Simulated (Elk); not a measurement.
# LiMnCl3: moments or none

Wanted: the moments of LiMnCl3 and the energy gained by spin polarisation.

Program: Elk 11.2.3 (patched build). Level of theory: PBE with U = 4.90 eV, J = 0.90 eV on Mn d; all-electron APW+lo, Dirac cores, scalar-relativistic bands. Results are calculated unless marked as measured.

## (1) Starting point

Symmetry: Pm-3m, No. 221, cubic system. The conventional cell has a = 3.718 Å, b = 3.718 Å, c = 3.718 Å, α = 90.00°, β = 90.00°, γ = 90.00°. Nearest to Li lie 12 Cl at 2.63 Å. Nearest to Mn lie 6 Cl at 1.86 Å. Cl has 2 Mn at 1.86 Å and 4 Li at 2.63 Å nearest. invented: RbMnF3 (Pm-3m) with Li for Rb, Cl for F. Farther neighbours and most contacts between anions are not listed.

The cell is a made-up one and need not be a known phase.

The Mn–Cl (1.86 Å) distance is far shorter than such contacts usually are: the cell is unrelaxed and compressed, and its state need not be the compound's.

## (2) Start 1: ferro +

The parallel start comes first: it fits the smallest cell, keeps the most symmetry and shows whether parallel moments form. A Hubbard U of customary size acts on the open shell; it was not fitted to this crystal.

The last three numbers of an atom's line are a seed field in its sphere. It points against the wanted moment and shrinks by the factor reducebf each loop.

The input, elk.in:

```
tasks
  0

xctype
  20

rgkmax
  7.0

nempty
  12

swidth
  0.005

reducebf
  0.6

epsengy
  1e-05

maxscl
  100

lmaxi
  2

gmaxvr
  16.0

spinpol
  .true.

sppath
  './'

avec
  7.02526473817 0.00000000000 0.00000000000
  0.00000000000 7.02526473817 0.00000000000
  0.00000000000 0.00000000000 7.02526473817

atoms
  3
  'Li.in'
  1
  0.0000000000 0.0000000000 0.0000000000   0.000000 0.000000 0.000000
  'Mn.in'
  1
  0.5000000000 0.5000000000 0.5000000000   0.000000 0.000000 -0.675000
  'Cl.in'
  3
  0.5000000000 0.0000000000 0.5000000000   0.000000 0.000000 0.000000
  0.5000000000 0.5000000000 0.0000000000   0.000000 0.000000 0.000000
  0.0000000000 0.5000000000 0.5000000000   0.000000 0.000000 0.000000

ngridk
  6 6 6

dft+u
  1 1
  2 2 0.180072 0.033074
```

On the command line:

```console
$ OMP_NUM_THREADS=2 elk
```

Numbers of over 12 decimals in the logs are rounded to 6 here.

What it wrote:

```text
Warning(linengy): could not find 1 linearisation energies in s.c. loop 1
Warning(linengy): could not find 1 linearisation energies in s.c. loop 2
Warning(linengy): could not find 1 linearisation energies in s.c. loop 3
Warning(linengy): could not find 1 linearisation energies in s.c. loop 4
Warning(linengy): could not find 1 linearisation energies in s.c. loop 5
Warning(linengy): could not find 1 linearisation energies in s.c. loop 6
Warning(linengy): could not find 1 linearisation energies in s.c. loop 7
Warning(linengy): could not find 1 linearisation energies in s.c. loop 8
Warning(linengy): could not find 1 linearisation energies in s.c. loop 9
Warning(linengy): could not find 1 linearisation energies in s.c. loop 10
Warning(linengy): could not find 1 linearisation energies in s.c. loop 11
Warning(linengy): could not find 1 linearisation energies in s.c. loop 12
Warning(linengy): could not find 1 linearisation energies in s.c. loop 13
Warning(linengy): could not find 1 linearisation energies in s.c. loop 14
Warning(linengy): could not find 1 linearisation energies in s.c. loop 15
Warning(linengy): could not find 1 linearisation energies in s.c. loop 16
Warning(linengy): could not find 1 linearisation energies in s.c. loop 17
Warning(linengy): could not find 1 linearisation energies in s.c. loop 18
Warning(linengy): could not find 1 linearisation energies in s.c. loop 19
Warning(linengy): could not find 1 linearisation energies in s.c. loop 20
Warning(linengy): could not find 1 linearisation energies in s.c. loop 21
Warning(linengy): could not find 1 linearisation energies in s.c. loop 22
Warning(linengy): could not find 1 linearisation energies in s.c. loop 23
Warning(linengy): could not find 1 linearisation energies in s.c. loop 24
Warning(linengy): could not find 1 linearisation energies in s.c. loop 25
Warning(linengy): could not find 1 linearisation energies in s.c. loop 26
Warning(linengy): could not find 1 linearisation energies in s.c. loop 27
Warning(linengy): could not find 1 linearisation energies in s.c. loop 28
Warning(linengy): could not find 1 linearisation energies in s.c. loop 29
Warning(linengy): could not find 1 linearisation energies in s.c. loop 30
Warning(linengy): could not find 1 linearisation energies in s.c. loop 31
Warning(linengy): could not find 1 linearisation energies in s.c. loop 32
Warning(linengy): could not find 1 linearisation energies in s.c. loop 33
Warning(linengy): could not find 1 linearisation energies in s.c. loop 34
Warning(linengy): could not find 1 linearisation energies in s.c. loop 35
Warning(linengy): could not find 1 linearisation energies in s.c. loop 36
Warning(linengy): could not find 1 linearisation energies in s.c. loop 37
Warning(linengy): could not find 1 linearisation energies in s.c. loop 38
Warning(linengy): could not find 1 linearisation energies in s.c. loop 39
Warning(linengy): could not find 1 linearisation energies in s.c. loop 40
Warning(linengy): could not find 1 linearisation energies in s.c. loop 41
Warning(linengy): could not find 1 linearisation energies in s.c. loop 42
Warning(linengy): could not find 1 linearisation energies in s.c. loop 43
Warning(linengy): could not find 1 linearisation energies in s.c. loop 44
Warning(linengy): could not find 1 linearisation energies in s.c. loop 45
Warning(linengy): could not find 1 linearisation energies in s.c. loop 46
Warning(linengy): could not find 1 linearisation energies in s.c. loop 47
Warning(linengy): could not find 1 linearisation energies in s.c. loop 48
Warning(linengy): could not find 1 linearisation energies in s.c. loop 49
Warning(linengy): could not find 1 linearisation energies in s.c. loop 50
Warning(linengy): could not find 1 linearisation energies in s.c. loop 51
Warning(linengy): could not find 1 linearisation energies in s.c. loop 52
Warning(linengy): could not find 1 linearisation energies in s.c. loop 53
Warning(linengy): could not find 1 linearisation energies in s.c. loop 54
Warning(linengy): could not find 1 linearisation energies in s.c. loop 55
Warning(linengy): could not find 1 linearisation energies in s.c. loop 56
Warning(linengy): could not find 1 linearisation energies in s.c. loop 57
Warning(linengy): could not find 1 linearisation energies in s.c. loop 58
Warning(linengy): could not find 1 linearisation energies in s.c. loop 59
Warning(linengy): could not find 1 linearisation energies in s.c. loop 60
Warning(linengy): could not find 1 linearisation energies in s.c. loop 61
Warning(linengy): could not find 1 linearisation energies in s.c. loop 62
Warning(linengy): could not find 1 linearisation energies in s.c. loop 63
Warning(linengy): could not find 1 linearisation energies in s.c. loop 64
Warning(gndstate): core states of species 3 leak from the muffin-tin :   0.9095880720E-03
Warning(gndstate): forces or DFT+U at lmaxo under 8 : 6
  [figures from our tests cut]: type lmaxo 8 and lmaxapw 10

--- INFO.OUT ---
┌─────────────────────────┐
│ Elk code version 11.2.3 │
└─────────────────────────┘

All units are atomic (Hartree, Bohr, etc.)

┌─────────────────────────────────────────────────┐
│ Ground-state run starting from atomic densities │
└─────────────────────────────────────────────────┘

Lattice vectors :
   7.025264738       0.000000000       0.000000000
   0.000000000       7.025264738       0.000000000
   0.000000000       0.000000000       7.025264738

Reciprocal lattice vectors :
  0.8943698980       0.000000000       0.000000000
   0.000000000      0.8943698980       0.000000000
   0.000000000       0.000000000      0.8943698980

Unit cell volume      :    346.7273371
Brillouin zone volume :   0.7154042584

Muffin-tin inner radius fraction :   0.1000000000E-01

Nuclei treated as point charges

Species : 1 (Li)
 parameters loaded from : Li.in
 name : lithium
 nuclear charge    :   -3.000000000
 electronic charge :    3.000000000
 atomic mass :    12652.66898
 muffin-tin radius :    1.800000000
 number of radial points in muffin-tin :    593
 inner part over the whole radius :   0.9806707936E-02
 number on inner part of muffin-tin    :    401
 approximate nuclear radius :   0.4000070961E-04
 number of mesh points to nuclear radius :    148
 atomic positions (lattice), magnetic fields (Cartesian) :
  1 :   0.00000000  0.00000000  0.00000000    0.00000000  0.00000000  0.00000000

Species : 2 (Mn)
 parameters loaded from : Mn.in
 name : manganese
 nuclear charge    :   -25.00000000
 electronic charge :    25.00000000
 atomic mass :    100145.9370
 muffin-tin radius :    1.806590801
 number of radial points in muffin-tin :    993
 inner part over the whole radius :   0.9866615507E-02
 number on inner part of muffin-tin    :    694
[...]
┌─────────────────┐
│ Loop number : 2 │
└─────────────────┘

Energies :
 Fermi                       :     0.330250
 sum of occupied eigenvalues :     -1451.4209546021
 electron kinetic            :      2578.9097544621
 core electron kinetic       :      2385.7476023888
 Coulomb                     :     -4992.4873340166
 Coulomb potential           :     -3828.2120894133
 nuclear-nuclear             :     -413.65310930006
 electron-nuclear            :     -5339.9776766005
 Hartree                     :      761.14345188394
 Madelung                    :     -3078.3812893099
 xc potential                :     -201.97396646127
 xc effective B-field        :    -0.63729189056452E-01
 external B-field            :      0.000000
 exchange                    :     -136.97686023739
 correlation                 :     -3.413376
 DFT+U                       :     0.239515
 electron entropic           :    -0.55612903971076E-02
 total energy                :     -2553.7338619670
 (external B-field energy excluded from total)

Density of states at Fermi energy :    74.33327387
 (states/Hartree/unit cell)

Estimated indirect band gap :   0.4807066105E-03
 from k-point 14 to k-point 2
Estimated direct band gap   :   0.6184336678E-03
 at k-point 14

Charges :
 core                        :    40.00000000
 valence                     :    39.00000000
 interstitial                :    11.08119306
 muffin-tins (core leakage)
  species : 1 (Li)
   atom 1                    :    2.085321033     (   0.000000000    )
  species : 2 (Mn)
   atom 1                    :    23.76310442     ( -0.1975239936E-06)
  species : 3 (Cl)
   atom 1                    :    14.02346050     (  0.9003434537E-03)
   atom 2                    :    14.02346050     (  0.9003434537E-03)
   atom 3                    :    14.02346050     (  0.9003434537E-03)
 total in muffin-tins        :    67.91880694
 total calculated charge     :    78.99693672
 total charge                :    79.00000000
 error                       :   0.3063282996E-02

Moments :
 interstitial                :   0.1913596564
 muffin-tins
  species : 1 (Li)
   atom 1                    :   0.7218007369E-02
  species : 2 (Mn)
   atom 1                    :    1.669219636
  species : 3 (Cl)
   atom 1                    :   0.5482350269E-01
   atom 2                    :   0.5482350269E-01
   atom 3                    :   0.5482350269E-01
 total in muffin-tins        :    1.840908151
 total moment                :    2.032267807

RMS change in Kohn-Sham potential (target) :    5.707584654     (  0.1000000000E-05)
Absolute change in total energy (target)   :    1.982614078     (  0.1000000000E-04)

[... loops 3 to 62 left out ...]

┌──────────────────┐
│ Loop number : 63 │
└──────────────────┘

Energies :
 Fermi                       :     0.504595
 sum of occupied eigenvalues :     -1437.4745355171
 electron kinetic            :      2577.5471063247
 core electron kinetic       :      2387.4583243781
 Coulomb                     :     -4987.9771821074
 Coulomb potential           :     -3833.8243774774
 nuclear-nuclear             :     -413.65310930006
 electron-nuclear            :     -5325.2228164733
 Hartree                     :      750.89874366598
 Madelung                    :     -3071.0649933687
 xc potential                :     -181.17076704886
 xc effective B-field        :    -0.26497307812706E-01
 external B-field            :      0.000000
 exchange                    :     -136.48428747565
 correlation                 :     -3.411862
 DFT+U                       :     0.206281
 electron entropic           :    -0.46343682785466E-02
 total energy                :     -2550.1245780315
 (external B-field energy excluded from total)

Density of states at Fermi energy :    55.93508581
 (states/Hartree/unit cell)

Estimated indirect band gap :   0.1942580911E-02
 from k-point 9 to k-point 2
Estimated direct band gap   :   0.2855670574E-02
 at k-point 20

Charges :
 core                        :    40.00000000
 valence                     :    39.00000000
 interstitial                :    11.49059294
 muffin-tins (core leakage)
  species : 1 (Li)
   atom 1                    :    2.122925400     (   0.000000000    )
  species : 2 (Mn)
   atom 1                    :    23.24749927     ( -0.1974874042E-06)
  species : 3 (Cl)
   atom 1                    :    14.04632746     (  0.9095880758E-03)
   atom 2                    :    14.04632746     (  0.9095880758E-03)
   atom 3                    :    14.04632746     (  0.9095880758E-03)
 total in muffin-tins        :    67.50940706
 total calculated charge     :    78.99683124
 total charge                :    79.00000000
 error                       :   0.3168760239E-02

Moments :
 interstitial                :   0.1209594486
 muffin-tins
  species : 1 (Li)
   atom 1                    :   0.7751177183E-02
  species : 2 (Mn)
   atom 1                    :    1.013867569
  species : 3 (Cl)
   atom 1                    :   0.2972069431E-01
   atom 2                    :   0.2972069431E-01
   atom 3                    :   0.2972069431E-01
 total in muffin-tins        :    1.110780829
 total moment                :    1.231740277

RMS change in Kohn-Sham potential (target) :   0.2868274807E-06 (  0.1000000000E-05)
Absolute change in total energy (target)   :   0.1842489837E-05 (  0.1000000000E-04)

Convergence targets achieved

┌──────────────────┐
│ Loop number : 64 │
└──────────────────┘

Energies :
 Fermi                       :     0.504595
 sum of occupied eigenvalues :     -1437.4745358906
 electron kinetic            :      2577.5471068198
 core electron kinetic       :      2387.4583244061
 Coulomb                     :     -4987.9771828302
 Coulomb potential           :     -3833.8243765954
 nuclear-nuclear             :     -413.65310930006
 electron-nuclear            :     -5325.2228188215
 Hartree                     :      750.89874529140
 Madelung                    :     -3071.0649945325
 xc potential                :     -181.17076880035
 xc effective B-field        :    -0.26497253883965E-01
 external B-field            :      0.000000
 exchange                    :     -136.48428754819
 correlation                 :     -3.411862
 DFT+U                       :     0.206282
 electron entropic           :    -0.46343620740587E-02
 total energy                :     -2550.1245783004
 (external B-field energy excluded from total)

Density of states at Fermi energy :    55.93498245
 (states/Hartree/unit cell)

Estimated indirect band gap :   0.1942584513E-02
 from k-point 9 to k-point 2
Estimated direct band gap   :   0.2855677093E-02
 at k-point 20

Charges :
 core                        :    40.00000000
 valence                     :    39.00000000
 interstitial                :    11.49059288
 muffin-tins (core leakage)
  species : 1 (Li)
   atom 1                    :    2.122925395     (   0.000000000    )
  species : 2 (Mn)
   atom 1                    :    23.24749934     ( -0.1974877719E-06)
  species : 3 (Cl)
   atom 1                    :    14.04632746     (  0.9095880720E-03)
   atom 2                    :    14.04632746     (  0.9095880720E-03)
   atom 3                    :    14.04632746     (  0.9095880720E-03)
 total in muffin-tins        :    67.50940712
 total calculated charge     :    78.99683124
 total charge                :    79.00000000
 error                       :   0.3168760352E-02

Moments :
 interstitial                :   0.1209592395
 muffin-tins
  species : 1 (Li)
   atom 1                    :   0.7751173485E-02
  species : 2 (Mn)
   atom 1                    :    1.013866190
  species : 3 (Cl)
   atom 1                    :   0.2972067716E-01
   atom 2                    :   0.2972067716E-01
   atom 3                    :   0.2972067716E-01
 total in muffin-tins        :    1.110779395
 total moment                :    1.231738634

┌──────────────────────────────┐
│ Self-consistent loop stopped │
└──────────────────────────────┘

Warning : core states of species 3 leak from the muffin-tin :   0.9095880720E-03

Warning : forces or DFT+U at lmaxo under 8 : 6

Wrote STATE.OUT
```

Wall time 9 min (2 threads of Arm Neoverse V1, shared host); peak memory 0.2 GiB.

Spin moment in the muffin-tin sphere by atom:

| atom | spin moment in the muffin-tin sphere (μB) |
| --- | --- |
| Li1 | 0.01 |
| Mn2 | 1.01 |
| Cl3 | 0.03 |
| Cl4 | 0.03 |
| Cl5 | 0.03 |

Read from the output:

| Property | Result |
| --- | --- |
| density of states at the Fermi level | 2.056 states/eV/cell |
| moment between the spheres | 0.1210 μB |
| magnetization | 1.232 μB |
| final state | ferromagnetic |

After 64 cycles the largest moment stands at 1.01 μB.

[end of part 1 of 2]

[Logs and program files are shortened in this print: banners, set-up blocks, solver, clock and traceback lines can be left out without a mark of their own.]

[Logs are printed without paths, hosts, clocks, repeated set-up lines and the standing remarks that a program may print on its own settings, such as how far it seeks lower states.]

[Hosts, paths, dates, database ids (printed as entryN), source tags and the programs' standing remarks are cut or masked in the printed files.]

[Where a cell is said to come from a database of computed structures, the database is the Materials Project.]
